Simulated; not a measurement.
# Simulated STM of Ir(110)-(2x1)-As, longbridge site, part 3 of 4

What would an STM show on Ir(110)-(2x1)-As, longbridge site at several biases?

Plane-wave DFT, PBE, built-in PAW (the session's first sound run).

So far, work function, upper face (eV): step 2 (relaxing the slab) 4.41.

## (3) Images and spectra (continued)

Level of this step: plane-wave DFT, PBE, built-in PAW; Tersoff-Hamann images.

Band density in the cb plane at fractional x = 0.500, with atoms of Ir and As within 0.2 Å of it.

Ten steps, logarithmic in the rise over the least value, from '0' (-0.02 Å⁻³) to '9' (0.52 Å⁻³), each cell a mean:
```
33344445565543456554345435654333333333333333
33344457888644688776444455554333333333333333
33334579999854799998544445443333333333333333
33334579999855899998644444433333333333333333
33334468999754798997544333333333333333333333
33344446777544567765444433333333333333333333
33344434555433445544444433333333333333333333
33344445566433455654444433333333333333333333
33334457888644678886544433333333333333333333
33334579999855799997544443333333333333333333
33334579999855899998544444433333333333333333
33334568999754699887544455544333333333333333
33344456777544567665444445654333333333333333
33344444555433455543345304654333333333333333
```
Columns run along c (16.0 Å, from fractional 0.27 to 0.93 of the cell), rows up along b (5.4 Å). Atoms in or near the plane, at fractional coordinates: Ir at (0.41, 0.25), Ir at (0.41, 0.75), Ir at (0.52, 0.25), Ir at (0.52, 0.75), As at (0.63, 0.00).

By hand: a state at energy E under a flat barrier decays with κ = 0.512 √(barrier in eV) Å⁻¹. For the window at +0.05 V the mean barrier is 4.38 − (+0.03) = 4.35 eV, so κ = 1.07 Å⁻¹ for states at the zone centre; the fit gives 1.21 Å⁻¹. It is larger, as for states with momentum along the surface, which decay faster.

Over the biases and setpoints the corrugation runs from 0.27 to 1.1 Å.

## (4) Another functional: hamiltonian.xc = "r2scan"

This step: plane-wave DFT, r2SCAN, built-in PAW; Tersoff-Hamann images, but for the change named below.

The geometry is kept and the functional is r2SCAN; other changes against the main runs: but for the change named below files and cutoff 420 → 500.

Input file input.yaml:

```yaml
crystal:
  lattice:
    - [3.84, 0.0, 0.0]
    - [0.0, 5.4305800795, 0.0]
    - [0.0, 0.0, 24.2592407916]
  atoms:
    - { symbol: Ir, position: [0.0, 0.0, 0.3503819461] }
    - { symbol: Ir, position: [0.0, 0.5, 0.3503819461] }
    - { symbol: Ir, position: [0.5, 0.25, 0.4063459819] }
    - { symbol: Ir, position: [0.5, 0.75, 0.4063459819] }
    - { symbol: Ir, position: [0.0, 0.0, 0.461207398] }
    - { symbol: Ir, position: [0.0, 0.5, 0.4605030433] }
    - { symbol: Ir, position: [0.5, 0.2527950335, 0.5194926035] }
    - { symbol: Ir, position: [0.5, 0.7472049665, 0.5194926035] }
    - { symbol: Ir, position: [0.0, 0.0, 0.5735051888] }
    - { symbol: Ir, position: [0.0, 0.5, 0.5704714755] }
    - { symbol: As, position: [0.5, 0.0, 0.6313501386] }
kpoints:
  mp_grid: { grid: [16, 12, 1] }
hamiltonian:
  xc: r2scan
scf:
  occupations: { method: fermi_dirac, width: 0.05 }
  convergence: { dr2_threshold: 1.0e-09 }
  n_extra_bands: 23
efield:
  axis: 3
  dipole_correction: true
  ramp_position: 0.97
  ramp_width: 0.06
output:
  band_densities: [{ e_range: [-0.4, 0] }, { e_range: [0, 0.4] }]
  write_potential: true
  write_density: true
  volumetric_format: npy
```

Started as:

```sh
dft run input.yaml --threads 4 --pin off --max-ram 6144MiB --backend cpu --events-out ev --progress --plain --runs-dir out
```

Numbers of over 12 decimals in the logs are rounded to 6 here.

The program printed:

```text
[...]
Crystal: 11 atoms, lattice volume = 505.888 Å³
Basis set: ecut = 500 eV, 12721 PW (Γ), exchange–correlation on 120×160×720 points (64 copies of the dense FFT grid, shifted against one another)
Bands: 116, of which v1, the nominal top of the filled ones, is band 93 counted from 1 (92 counted from 0)
Symmetry: 4 space group operations
[...]
k-points: 63 of 192
[...]
SCF iter   1: F=—  HF=-124344.861502 eV  |F-HF|=—  |Δ(HF+E_count)|=         —  Δρ=9.42e-3  dr2=1.23e0  dr2_τ=3.73e-1  ethr=1.77e-3  p=0.080 e·Å  D=2.85e-2 V/Å  ΔV_dip=-0.69 eV  dr2_dipole=2.88e-1  V_vac-E_F(+/−)=4.47/5.16 eV  ⟨swp⟩=7.8  Hψ=30970  notcnv=0  defer=306
[...]
SCF iter  16: F=-124345.093556 eV  HF=-124345.093556 eV  |F-HF|=3.06e-10  |Δ(HF+E_count)|=  2.91e-11  Δρ=7.10e-8  dr2=1.37e-10  dr2_τ=4.18e-12  ethr=1.00e-12  p=0.048 e·Å  D=1.73e-2 V/Å  ΔV_dip=-0.42 eV  dr2_dipole=1.06e-11  V_vac-E_F(+/−)=4.49/4.91 eV  ⟨swp⟩=5.1  Hψ=17830  notcnv=0
SCF 1 converged in 16 iterations: F = -124345.093556 eV  dr2 = 1.37e-10
[...]
SCF converged after 16 iterations
an eigenvalue changed by more than its tolerance at an iteration that met the thresholds in force, so the SCF went on 2 times, its first undamped step at iteration 13: the last check found none over its tolerance
Free energy (F): -124345.093556 eV
[...]
Internal energy: -124344.990509 eV  (E = F + TS)
E sigma→0 (E₀):  -124345.042033 eV
Entropy (-TS):   -0.103047 eV (-9.368 meV/atom)
Fermi energy:    4.368752 eV
Dipole field:    D = 0.017338 V/Å  (p = 0.048473 e·Å, saw-weighted, corrected)
Work function:   Φ+ = 4.4913 eV   Φ− = 4.9119 eV
[...]
--- Band table (eV; the first three rows and the last of 63) ---
  k-point 0: bands = [... 89 lower, 4.3786, 4.3907, 4.6084, 4.8234, 4.9503, 5.0245, 5.1004, 5.2104, ... 19 higher]
  k-point 1: bands = [... 89 lower, 4.2659, 4.4631, 4.6205, 4.7593, 4.9054, 5.0516, 5.0671, 5.1383, ... 19 higher]
  k-point 2: bands = [... 89 lower, 4.2043, 4.4856, 4.5519, 4.6092, 4.7408, 4.9135, 5.0193, 5.0600, ... 19 higher]
  k-point 62: bands = [... 89 lower, 3.3057, 3.4296, 3.5923, 4.0233, 4.1323, 4.1432, 4.4705, 4.6905, ... 19 higher]
--- Band densities, each state counted as filled ---
  window                                       electrons  max residual (eV)  cut levels
  e_range: [-0.4, 0]                            4.979167             2.7e-6           0
  e_range: [0, 0.4]                             5.614583             1.2e-5           0
```

Wall time 5.7 min (4 threads of Arm Neoverse V2, shared host); peak memory 5.6 GiB; 23 min of CPU time.

Numbers from this step:

| Quantity | Value |
| --- | --- |
| energy at zero smearing | -124345.0420 eV |
| work function, upper face | 4.491 eV |
| work function, lower face | 4.912 eV |
| dipole along the normal | 0.04847 e·Å |
| decay constant at -0.4 V | 1.254 Å⁻¹ |
| decay constant at +0.4 V | 1.146 Å⁻¹ |
| step between the vacuum levels | -0.4206 eV |

Tip height over the top atom over a1 and a2. Constant current at the density 1.886e-05 e/Å^3, sample bias -0.4 V.

Values in Å, 12 rows by 16 columns, each cell a mean:
```
2.72 2.82 2.96 3.09 3.20 3.28 3.33 3.36 3.37 3.35 3.31 3.24 3.15 3.04 2.89 2.76
2.67 2.76 2.89 3.02 3.13 3.20 3.26 3.29 3.29 3.28 3.24 3.17 3.08 2.97 2.83 2.71
2.60 2.67 2.79 2.91 3.01 3.09 3.14 3.17 3.17 3.16 3.12 3.05 2.97 2.86 2.73 2.63
2.53 2.57 2.66 2.75 2.84 2.90 2.95 2.98 2.99 2.97 2.93 2.87 2.80 2.71 2.61 2.54
2.48 2.51 2.56 2.63 2.69 2.75 2.79 2.81 2.82 2.80 2.77 2.72 2.66 2.59 2.53 2.49
2.46 2.48 2.51 2.56 2.61 2.66 2.69 2.71 2.71 2.70 2.68 2.64 2.59 2.54 2.49 2.46
2.47 2.49 2.53 2.59 2.65 2.70 2.74 2.76 2.76 2.75 2.72 2.68 2.62 2.56 2.51 2.48
2.51 2.54 2.62 2.70 2.78 2.84 2.89 2.91 2.92 2.90 2.87 2.81 2.74 2.66 2.58 2.52
2.57 2.63 2.73 2.84 2.93 3.01 3.06 3.09 3.10 3.08 3.04 2.98 2.89 2.79 2.68 2.59
2.65 2.73 2.86 2.99 3.09 3.17 3.22 3.25 3.26 3.24 3.20 3.13 3.04 2.93 2.80 2.68
2.70 2.80 2.94 3.07 3.18 3.26 3.31 3.34 3.34 3.33 3.29 3.22 3.13 3.01 2.87 2.74
2.73 2.83 2.98 3.11 3.22 3.30 3.35 3.38 3.38 3.37 3.33 3.26 3.17 3.05 2.91 2.77
```
Columns: a1 from 0 to 0.967; rows upwards: a2 from 0 to 0.95.

Tip height over the top atom over a1 and a2. Constant current at the density 5.420e-05 e/Å^3, sample bias +0.4 V.

Ten even steps from '0' (2.63 Å) to '9' (3.33 Å):
```
334456677889999999998877665443
333455677888999999988877655433
233345566778888888887766554333
222334456667777777776665443322
111223345556666666665554332211
011122233445555555554433222111
000011222333444444433322211000
000000111222223332222211100000
000000011111222222211111000000
000000001111111111111110000000
000000011111222222211111000000
000000111222223332222211100000
000011222333444444433322211000
011122233445555555554433222111
111223345556666666665554332211
222334456667777777776665443322
233345566778888888887766554333
333455677888999999988877655433
334456677889999999998877665443
344456678899999999999887665444
```
Columns: a1 from 0 to 0.967; rows upwards: a2 from 0 to 0.95.

The work function comes to 4.49 eV, +0.12 eV from the first level.

## (5) Another functional: hamiltonian.xc = "lda"

This step: plane-wave DFT, LDA, built-in PAW; Tersoff-Hamann images, but for the change named below.

The geometry is kept and the functional is LDA; other changes against the main runs: but for the change named below files.

input.yaml, as its differences from that of step 4:

```diff
@@ -20,3 +20,3 @@
 hamiltonian:
-  xc: r2scan
+  xc: lda
 scf:
```

The program printed:

```text
[...]
Crystal: 11 atoms, lattice volume = 505.888 Å³
Basis set: ecut = 420 eV, 9923 PW (Γ)
Bands: 116, of which v1, the nominal top of the filled ones, is band 93 counted from 1 (92 counted from 0)
Symmetry: 4 space group operations
[...]
k-points: 63 of 192
[...]
SCF iter   1: F=—  HF=-121399.774035 eV  |F-HF|=—  |Δ(HF+E_count)|=         —  Δρ=8.41e-3  dr2=1.54e0  ethr=1.77e-3  p=0.080 e·Å  D=2.85e-2 V/Å  ΔV_dip=-0.69 eV  dr2_dipole=4.32e-1  V_vac-E_F(+/−)=4.50/5.19 eV  ⟨swp⟩=7.9  Hψ=30949  notcnv=0  defer=284
[...]
SCF iter  11: F=-121399.723318 eV  HF=-121399.723318 eV  |F-HF|=3.35e-10  |Δ(HF+E_count)|=   1.94e-9  Δρ=1.13e-7  dr2=1.14e-10  ethr=1.00e-12  p=0.076 e·Å  D=2.71e-2 V/Å  ΔV_dip=-0.66 eV  dr2_dipole=9.52e-12  V_vac-E_F(+/−)=4.64/5.30 eV  ⟨swp⟩=14.5  Hψ=24565  notcnv=0
SCF 1 converged in 11 iterations: F = -121399.723318 eV  dr2 = 1.14e-10
[...]
SCF converged after 11 iterations
Free energy (F): -121399.723318 eV
[...]
Internal energy: -121399.608853 eV  (E = F + TS)
E sigma→0 (E₀):  -121399.666086 eV
Entropy (-TS):   -0.114465 eV (-10.406 meV/atom)
Fermi energy:    4.152656 eV
Dipole field:    D = 0.027145 V/Å  (p = 0.075891 e·Å, saw-weighted, corrected)
Work function:   Φ+ = 4.6391 eV   Φ− = 5.2976 eV
[...]
--- Band table (eV; the first three rows and the last of 63) ---
  k-point 0: bands = [... 89 lower, 4.1225, 4.1598, 4.3333, 4.6481, 4.6777, 4.7496, 4.8876, 4.9430, ... 19 higher]
  k-point 1: bands = [... 89 lower, 4.1073, 4.1930, 4.3506, 4.5826, 4.6334, 4.8021, 4.8374, 4.8793, ... 19 higher]
  k-point 2: bands = [... 89 lower, 4.0263, 4.2299, 4.3454, 4.4042, 4.4683, 4.6990, 4.7650, 4.7882, ... 19 higher]
  k-point 62: bands = [... 89 lower, 3.1227, 3.2308, 3.3758, 3.8364, 3.9168, 3.9530, 4.2134, 4.3898, ... 19 higher]
--- Band densities, each state counted as filled ---
  window                                       electrons  max residual (eV)  cut levels
  e_range: [-0.4, 0]                            5.218750             2.9e-6           0
  e_range: [0, 0.4]                             6.093750             3.9e-5           0
```

Run time: 2.3 min. Hardware: 4 threads; peak memory 3.9 GiB; 9.2 min of CPU time.

Numbers from this step:

| Property | Result |
| --- | --- |
| energy at zero smearing | -121399.6661 eV |
| work function, upper face | 4.639 eV |
| work function, lower face | 5.298 eV |
| dipole along the normal | 0.07589 e·Å |
| decay constant at -0.4 V | 1.251 Å⁻¹ |
| decay constant at +0.4 V | 1.158 Å⁻¹ |
| step between the vacuum levels | -0.6585 eV |

Tip height over the top atom over a1 and a2. Constant current at the density 2.327e-05 e/Å^3, sample bias -0.4 V.

Values in Å, 12 rows by 16 columns, each cell a mean:
```
2.73 2.82 2.95 3.09 3.20 3.27 3.33 3.36 3.37 3.35 3.31 3.25 3.16 3.03 2.90 2.77
2.68 2.76 2.89 3.02 3.12 3.20 3.26 3.29 3.29 3.28 3.24 3.17 3.09 2.97 2.84 2.72
2.62 2.68 2.79 2.91 3.01 3.08 3.14 3.17 3.17 3.16 3.12 3.06 2.97 2.86 2.74 2.65
2.54 2.58 2.65 2.75 2.83 2.90 2.95 2.98 2.99 2.97 2.93 2.88 2.80 2.71 2.62 2.56
2.49 2.51 2.56 2.63 2.69 2.75 2.79 2.81 2.82 2.80 2.77 2.73 2.67 2.60 2.54 2.50
2.46 2.48 2.51 2.56 2.61 2.65 2.69 2.71 2.71 2.70 2.68 2.64 2.59 2.54 2.50 2.47
2.47 2.49 2.54 2.59 2.65 2.70 2.74 2.76 2.76 2.75 2.72 2.68 2.63 2.57 2.52 2.48
2.52 2.55 2.61 2.70 2.78 2.84 2.89 2.91 2.92 2.91 2.87 2.82 2.75 2.66 2.59 2.53
2.58 2.63 2.73 2.84 2.93 3.01 3.06 3.09 3.10 3.08 3.04 2.98 2.90 2.79 2.69 2.60
2.66 2.73 2.85 2.98 3.09 3.16 3.22 3.25 3.26 3.24 3.20 3.14 3.05 2.93 2.81 2.70
2.71 2.80 2.93 3.07 3.17 3.25 3.31 3.34 3.34 3.33 3.29 3.22 3.14 3.01 2.88 2.76
2.74 2.83 2.97 3.11 3.22 3.29 3.35 3.38 3.39 3.37 3.33 3.27 3.18 3.05 2.92 2.79
```
Columns: a1 from 0 to 0.963; rows upwards: a2 from 0 to 0.95.

Tip height over the top atom over a1 and a2. Constant current at the density 6.107e-05 e/Å^3, sample bias +0.4 V.

Ten even steps from '0' (2.69 Å) to '9' (3.31 Å):
```
223455678899999999887655432
223345677889999998877654332
222344567788888888776544322
112234456677777777665443221
111223445566666666554432211
000112234445555554443221100
000011222333444433322211000
000000111222222222211100000
000000011111111111111000000
000000001111111111110000000
000000011111111111111000000
000000111222222222211100000
000011222333444433322211000
000112234445555554443221100
111223445566666666554432211
112234456677777777665443221
222344567788888888776544322
223345677889999998877654332
223455678899999999887655432
233456678899999999887665433
```
Columns: a1 from 0 to 0.963; rows upwards: a2 from 0 to 0.95.

The work function comes to 4.64 eV, +0.26 eV from the first level.

## (6) Varying the input

This step: plane-wave DFT, PBE, built-in PAW; Tersoff-Hamann images.

A run with a changed input: it repeats the earlier run that gave the images with kpoints.mp_grid.grid from [16, 12, 1] to [4, 3, 1]; its output block differs too.

input.yaml, as its differences from that of step 5:

```diff
@@ -18,5 +18,5 @@
 kpoints:
-  mp_grid: { grid: [16, 12, 1] }
+  mp_grid: { grid: [4, 3, 1] }
 hamiltonian:
-  xc: lda
+  xc: pbe
 scf:
```

The program printed:

```text
[...]
Crystal: 11 atoms, lattice volume = 505.888 Å³
Basis set: ecut = 420 eV, 9923 PW (Γ)
Bands: 116, of which v1, the nominal top of the filled ones, is band 93 counted from 1 (92 counted from 0)
Symmetry: 4 space group operations
[...]
k-points: 6 of 12
[...]
SCF iter   1: F=—  HF=-124203.017464 eV  |F-HF|=—  |Δ(HF+E_count)|=         —  Δρ=7.60e-3  dr2=1.21e0  ethr=1.77e-3  p=0.080 e·Å  D=2.85e-2 V/Å  ΔV_dip=-0.69 eV  dr2_dipole=3.57e-1  V_vac-E_F(+/−)=4.17/4.87 eV  ⟨swp⟩=7.8  Hψ=2934  notcnv=0  defer=29
[...]
SCF iter  12: F=-124202.996160 eV  HF=-124202.996160 eV  |F-HF|=1.89e-10  |Δ(HF+E_count)|=   3.99e-9  Δρ=2.40e-7  dr2=7.39e-10  ethr=1.00e-12  p=0.065 e·Å  D=2.32e-2 V/Å  ΔV_dip=-0.56 eV  dr2_dipole=3.71e-11  V_vac-E_F(+/−)=4.39/4.95 eV  ⟨swp⟩=14.5  Hψ=2358  notcnv=0
SCF 1 converged in 12 iterations: F = -124202.996160 eV  dr2 = 7.39e-10
[...]
SCF converged after 12 iterations
Free energy (F): -124202.996160 eV
[...]
Internal energy: -124202.849622 eV  (E = F + TS)
E sigma→0 (E₀):  -124202.922891 eV
Entropy (-TS):   -0.146538 eV (-13.322 meV/atom)
Fermi energy:    4.468225 eV
Dipole field:    D = 0.023228 V/Å  (p = 0.064940 e·Å, saw-weighted, corrected)
Work function:   Φ+ = 4.3904 eV   Φ− = 4.9539 eV
[...]
--- Band table (eV; the first three rows and the last of 6) ---
  k-point 0: bands = [... 89 lower, 4.4550, 4.4625, 4.6607, 4.9679, 5.0052, 5.0774, 5.2104, 5.2782, ... 19 higher]
  k-point 1: bands = [... 89 lower, 4.0287, 4.0497, 4.4265, 4.4521, 4.5481, 4.7002, 4.7996, 4.8549, ... 19 higher]
  k-point 2: bands = [... 89 lower, 3.8502, 4.3489, 4.6400, 4.6688, 4.7460, 4.8559, 5.2518, 5.3020, ... 19 higher]
  k-point 5: bands = [... 89 lower, 3.4272, 3.8618, 3.9117, 4.3265, 4.3434, 4.4101, 4.5990, 4.6475, ... 19 higher]
--- Band densities, each state counted as filled ---
  window                                       electrons  max residual (eV)  cut levels
  e_range: [-0.4, 0]                            5.666667             2.7e-6           0
  e_range: [0, 0.4]                             5.500000             2.7e-5           0
```

Wall time 12 s (4 threads); peak memory 1.5 GiB.

| quantity | this run | earlier run | difference |
| --- | --- | --- | --- |
| work function, upper face (eV) | 4.390 | 4.376 | 0.015 |
| work function, lower face (eV) | 4.954 | 4.932 | 0.022 |
| dipole along the normal (e·Å) | 0.06494 | 0.06405 | 8.9e-4 |
| decay constant at -0.4 V (Å⁻¹) | 1.216 | 1.211 | 0.0049 |
| corrugation at -0.4 V, setpoint from 3 Å (Å) | 0.7782 | 0.9808 | -0.20 |
| decay constant at +0.4 V (Å⁻¹) | 1.139 | 1.114 | 0.025 |
| corrugation at +0.4 V, setpoint from 3 Å (Å) | 0.7715 | 0.6663 | 0.11 |

What moves beyond 0.01 in its unit (for the dipole 0.5 % and 5e-5 e·Å, for corrugations under 0.1 Å a tenth of their size): corrugation at -0.4 V, setpoint from 3 Å (-0.203 Å), corrugation at +0.4 V, setpoint from 3 Å (+0.105 Å), dipole along the normal (+0.000889 e·Å), decay constant at +0.4 V (+0.0254 Å⁻¹) and work function, lower face (+0.0223 eV), among others.

The change shows in the results, which are not taken further.

(Continued in part 4 of 4.)

[Logs are printed without paths, hosts, clocks, repeated set-up lines and the standing remarks that a program may print on its own settings, such as how far it seeks lower states.]

[Hosts, paths, dates, database ids (printed as entryN), source tags and the programs' standing remarks are cut or masked in the printed files.]
